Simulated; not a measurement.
# AlGaAs2 (zincblende [001] superlattice) (P-4m2): the gap up the ladder of methods, part 2 of 2

Wanted: a ladder of band gaps for AlGaAs2 (zincblende [001] superlattice) (P-4m2), from density functionals to G0W0.

Density functionals, hybrids and G0W0, plane waves, PAW. Known limits of the many-body steps: finite bands, screening cutoff and k mesh; no spin-orbit coupling in G0W0; d shells not analysed.

So far. Step 3 (PBEsol+SOC on the 6×6×4 mesh): Over mesh and listed points the gap is 0.909 eV, direct, at k = Γ. PBEsol+SOC against PBEsol: 0.909 − 1.011 = −0.102 eV, with the same mesh, set of files (read in its fully relativistic form for the spin-orbit run) and cutoff, and both edges at the same k points.

The structure was built from a prototype and need not be the compound's stable phase.

## 5. G0W0@PBEsol, 4×4×4 mesh, 271 empty bands, screening to 120 eV

G0W0 replaces the xc potential by a self-energy built once from the orbitals of the start. Levels are corrected in the window of bands that the input names, at points of the mesh.

This step: G0W0 on PBEsol, plane waves, PAW.

File input.yaml:

```yaml
crystal:
  lattice:
    - [4.01296371, 0.0, 0.0]
    - [0.0, 4.0129615561, 0.0]
    - [0.0, 0.0, 5.6531360354]
  atoms:
    - { symbol: Ga, position: [0.0, 0.0, 0.124869138] }
    - { symbol: As, position: [0.5, 0.0, 0.3751067991] }
    - { symbol: Al, position: [0.5, 0.5, 0.6248211407] }
    - { symbol: As, position: [0.0, 0.5, 0.8745754091] }
kpoints:
  mp_grid: { grid: [4, 4, 4] }
hamiltonian:
  xc: pbesol
  pseudopotentials: { kind: paw, paw: { folder: "./paw" } }
scf:
  occupations: { method: fixed }
gw:
  n_empty_bands: 271
  ecut_chi: 120.0
  qp_bands: [v2, c2]
  qp_kpoints: band_edges
  screening: { model: contour_deformation }
```

Command:

```bash
> dft run input.yaml --threads 3 --pin off --max-ram 92160MiB --backend cuda --events-out ev --progress --plain --runs-dir out --devices 1 --max-vram 13GiB
```

Numbers of over 12 decimals in the logs are rounded to 6 here.

Output:

```text
[...]
GPUs: using 1 of 1 available (devices: 1).
[...]
GPU FFT provider: cuFFT
GPU libraries: cuBLAS 13.8.2, cuFFT 12.4.0, cuSOLVER 12.3.4
Crystal: 4 atoms, lattice volume = 91.037 Å³
Basis set: ecut = 420 eV, 1787 PW (Γ)
Bands: 28, of which v1, the nominal top of the filled ones, is band 23 counted from 1 (22 counted from 0)
Symmetry: 4 space group operations
[...]
1    25      9.1733    -7.4230    -4.0050   -11.5840  0.7693     9.3299     9.3294  root
[...]
24    22      4.4322   -15.4165     1.9935   -12.8809  0.7329     3.8789     3.8901  root
    24    23      4.4598   -15.3581     2.0936   -12.6868  0.7309     3.8691     3.8822  root
    24    24      8.1927    -6.1416    -3.7009    -9.9041  0.7796     8.2544     8.2543  root
    24    25      8.1941    -6.1408    -3.7012    -9.9036  0.7796     8.2557     8.2556  root
[key lines of the parts left out:]
SCF converged after 8 iterations
Free energy (F): -13895.200753 eV
Fermi energy:    6.842082 eV
```

Elapsed: 30 s, on 1 × NVIDIA H100 80GB HBM3 (shared by 6 runs) with 3 threads of AMD EPYC 7R13 (Zen 3), shared host; peak memory 1.6 GiB; 18 s of CPU time.

Numbers from this step:

| Item | Value |
| --- | --- |
| bands summed | 294 |
| RPA ε∞ on this mesh (eigenvalues) | 17.15, 20.54, 20.54 |
| plane waves in the screening matrix | 263 |
| G0W0 gap over the corrected points | 1.777 eV |
| k of the valence top | 0, 0, 0 |
| k of the conduction bottom | 0, -0.5, -0.5 |
| starting gap on the mesh | 1.005 eV |
| Z at the valence top | 0.7596 |
| Z at the conduction bottom | 0.7736 |
| least direct G0W0 gap over the corrected points | 1.871 eV |

Over 10 of 27 irreducible mesh points the G0W0 gap is 1.777 eV, from k = Γ to k = (0.000, -0.500, -0.500). The PBEsol gap of this run on the mesh is 1.005 eV. Other states bound it: the two that bound the G0W0 gap lie 1.013 eV apart in PBEsol, so state for state the correction is 1.777 − 1.013 = +0.764 eV, while gap against gap it is 1.777 − 1.005 = +0.772 eV. The program's warnings for this run: pseudo functional mismatch.

## 6. Gap and time by level

Each gap is the least one over the points named; times are wall times on shared hosts, not benchmarks. A G0W0 time includes the run's own self-consistent start. Runs with listed points see these and the mesh alone, so an edge that moves elsewhere is missed. Rows marked * are further runs, not shown as steps, whose inputs differ from the G0W0 step on the same start in the columns given; solver thresholds can differ too. Symmetry makes (0.000, 0.500, 0.500) and (0.000, -0.500, -0.500) one point.

| level | mesh | files, cutoff | bands summed, screening | points | gap (eV) | valence top | conduction bottom | least direct gap (eV) | time |
| --- | --- | --- | --- | --- | --- | --- | --- | --- | --- |
| PBEsol | 6×6×4 | soft_1 PAW, 420 eV | - | mesh and path | 1.011 | Γ | Γ | 1.011 | 8.3 s |
| PBEsol+SOC | 6×6×4 | soft_1 PAW, 420 eV | - | mesh and listed points | 0.909 | Γ | Γ | 0.909 | 17 s |
| HSE06 | 4×4×4 | soft_1 PAW, 420 eV | - | mesh and listed points | 1.878 | Γ | (0.000, 0.500, 0.500) | 1.952 | 42 s |
| G0W0@PBEsol* | 4×4×4 | soft_1 PAW, 420 eV | 91, 48 eV | 12 of 27 irreducible mesh points | 1.616 | Γ | (-0.500, -0.500, 0.000) | 1.664 | 24 s |
| G0W0@PBEsol | 4×4×4 | soft_1 PAW, 420 eV | 294, 120 eV | 10 of 27 irreducible mesh points | 1.777 | Γ | (0.000, -0.500, -0.500) | 1.871 | 30 s |

## 7. Results

```yaml
pbesol_over_mesh_and_path: 1.011 eV
pbesol_soc_over_mesh_and_listed_points: 0.909 eV
hse06_over_mesh_and_listed_points: 1.878 eV
g0w0_pbesol_294_bands_4x4x4_over_10_of_27_irreducible_mesh_points: 1.777 eV
known_limits: finite bands, screening cutoff and k mesh; no spin-orbit coupling in G0W0; d shells not analysed
```

**Reading.** The rows run from 0.909 eV (PBEsol+SOC) to 1.878 eV (HSE06). They differ in mesh, bands and screening cutoff of G0W0 and the points over which the gap was sought as well as in level, so only pairs that share these are like for like. PBEsol+SOC against PBEsol: 0.909 − 1.011 = −0.102 eV, with the same mesh, set of files (read in its fully relativistic form for the spin-orbit run) and cutoff, and both edges at the same k points. The spin-orbit run sees mesh and listed points alone, so its gap is an upper bound: the coupling can move an edge off these points, the more so as this crystal has no centre of inversion, and the change over the zone, its sign included where it is small, is not known. G0W0@PBEsol (294 bands, 4×4×4) moves the gap of its own start on the mesh by 1.777 − 1.005 = +0.772 eV, with other states at the edges (they lie 1.013 eV apart at the start). Both edges that PBEsol shows over mesh and path lie at k points where levels were corrected. G0W0 has the conduction bottom at another k point than that. Levels at other points were not corrected, so a lower G0W0 gap elsewhere in the zone is not ruled out. What spin-orbit coupling does to the G0W0 levels was not computed, so no sum with the G0W0 gap is formed. For G0W0@PBEsol: from 91 bands and 48 eV to 294 bands and 120 eV the gap moves by 1.777 − 1.616 = +0.161 eV; bands and screening cutoff rise together, so their parts are not told apart. The states that bound the gap change along the series, so no limit is drawn and it is not known. For G0W0@PBEsol (294 bands, 4×4×4): the program's warnings for this run: pseudo functional mismatch. For the further run with 91 bands on the 4×4×4 mesh, the program warns: pseudo functional mismatch. The G0W0 runs are scalar-relativistic. One-shot GW is known to converge slowly in bands for compounds with shallow d shells. The cell holds Ga; the filling of the d shell and its place against the gap were not analysed here. No pair of G0W0 runs that differ in the mesh alone is shown (4×4×4 is a supercell whose nearest images lie 16 Å apart), so the error from the mesh is not known here. G0W0 is shown with one set of atomic data (soft_1 PAW), so the error from the files is not known here.

[Paths, hosts, dates, memory and timing lines, banners, echoed tables and standing remarks are left out of the program output.]

[Logs are printed without paths, hosts, clocks, repeated set-up lines and the standing remarks that a program may print on its own settings, such as how far it seeks lower states.]

[Runs of the session that timed out or met a known fault of the program may be left out.]

[Cells called generated may have been cut or substituted from an entry of the Crystallography Open Database or the Materials Project.]

[Hosts, paths, dates, database ids (printed as entryN), source tags and the programs' standing remarks are cut or masked in the printed files.]

[Where an RPA ε∞ is given, it is that of the G0W0 mesh and is not shown converged in it. Names of k-points follow the symmetry that the program found, which can be lower than the space group named. Band edges on a path are those of the sampled points; other points can move an edge, and change direct to indirect where valleys lie close.]

[Hybrid gaps are those of their k-mesh and are not shown converged in it.]
